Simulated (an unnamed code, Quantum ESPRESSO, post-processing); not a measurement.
```
! title: 4 layers of Au in Rh(100), on the host's sites: ballistic transmission
! method: plane-wave DFT, PBE, JTH PAW pseudopotentials (and 3 further levels or steps)
! program: Quantum ESPRESSO 7.5, the unnamed code and post-processing
! settings of one run: cutoff 45 Ry, smearing, Marzari-Vanderbilt smearing, smearing width 0.01 Ry, SCF threshold 1.00e-7 Ry, jth-pbe-2.0 potentials, 9×9×1 k-mesh, mpi ranks 4, pools 4, omp threads 1, 4 layers
! notes: The mean rests on 15 distinct points, the heaviest weighing 0.12, and the mesh was not tested, so even the second digit is unsure. The geometry is as built, not relaxed, and the leads are short. Spin-orbit coupling is left out; depending on the atoms that carry the levels of interest, it can split and shift them by tenths of an eV to an eV or more.
! conductance from T at the Fermi level, a cell (G₀ = 2e²/h): 0.633 G₀
! conductance per area: 669 S/μm²
! lead channels per spin: 2.31
! the same conductance by the unnamed code: 0.636 G₀
CELL_PARAMETERS angstrom
2.70822 0.00000 0.00000
0.00000 2.70822 0.00000
0.00000 0.00000 40.52646
ATOMIC_POSITIONS crystal
Rh 0.00000 0.00000 0.00000
Rh 0.50000 0.50000 0.04725
Rh 0.00000 0.00000 0.09451
Rh 0.50000 0.50000 0.14176
Rh 0.00000 0.00000 0.18901
Rh 0.50000 0.50000 0.23627
Rh 0.00000 0.00000 0.28352
Rh 0.50000 0.50000 0.33077
Au 0.00000 0.00000 0.38489
Au 0.50000 0.50000 0.44588
Au 0.00000 0.00000 0.50687
Au 0.50000 0.50000 0.56785
Rh 0.00000 0.00000 0.62198
Rh 0.50000 0.50000 0.66923
Rh 0.00000 0.00000 0.71648
Rh 0.50000 0.50000 0.76373
Rh 0.00000 0.00000 0.81099
Rh 0.50000 0.50000 0.85824
Rh 0.00000 0.00000 0.90549
Rh 0.50000 0.50000 0.95275
```

Wall times in the study that this comes from, which may hold more runs than are used here (PBE, Rh4Au, 20 atoms), on shared hosts:

| program | run | k-mesh | cutoff | hardware | wall time |
| --- | --- | --- | --- | --- | --- |
| unnamed code | SCF and transmission | 9×9×1 | 420 eV | 4 threads of Arm Neoverse V2 | 22 s |

Each time is that of one step. Some steps read the files of earlier runs, which need not all be listed here.

[Logs are printed without paths, hosts, clocks, repeated set-up lines and the standing remarks that a program may print on its own settings, such as how far it seeks lower states.]

[Hosts, paths, dates, database ids (printed as entryN), source tags and the programs' standing remarks are cut or masked in the printed files.]

[Maps of the electrostatic potential energy from the unnamed code leave out the sawtooth potential of an applied field or a dipole correction, so their vacuum need not be flat; planar profiles and work functions include it.]
